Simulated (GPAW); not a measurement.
Computed results, one entry a study. Some values are withheld and marked by numbers in brackets.

## Screening of a field by 1T-TiSSe monolayer

The cell holds 3 atoms: 1 Se, 1 Ti and 1 S. Its edges and angles: a = 3.471 Å, b = 3.471 Å, c = 18.974 Å, α = 90.0°, β = 90.0°, γ = 120.0°. Vacuum lies along c.

| Quantity | Value |
| --- | --- |
| method | GPAW, PAW setups; slab in vacuum (and 2 further levels or steps) |
| program | GPAW 26.7.0 |
| settings of one run | mode pw, cutoff 400 eV, PBE, k mesh (9, 9), fermi-dirac smearing, smearing width 0.05 eV, nbands 160, dipole on, probe 5.8 Å, vac 8 Å |
| cost | 9 runs, 11 min in all on 1 thread of Arm Neoverse V2, shared host (the runs of this entry) |
| notes | A level lies at the Fermi level, so the layer came out without a gap at this level of theory, however far the next level lies. The runs had no spin polarisation, so a magnetic state, which thin layers of d-metal atoms can have, wasn’t tested. The layer’s cell and atoms come from the relaxation; spin-orbit coupling and temperature are left out. |
| work function, upper and lower face | 5.498 and 5.424 eV |
| dipole along the normal | -0.00417 e Å |
| induced dipole per field | [1] |
| out-of-plane polarisability per area, α/(ε0 A) | 5.05 Å |

**Question.** What are the withheld values?

[1] induced dipole per field (1T-TiSSe monolayer): 0.291 e Å per V/Å. The field induces 0.291 e Å per V/Å, a polarisable thickness α/(ε0 A) of 5.05 Å beside 2.97 Å between the outermost nuclei. A perfect conductor would give the distance between its two image planes; a dielectric of thickness t gives t(1 - 1/ε).

[Hosts, paths, dates, database ids (printed as entryN), source tags and the programs' standing remarks are cut or masked in the printed files.]
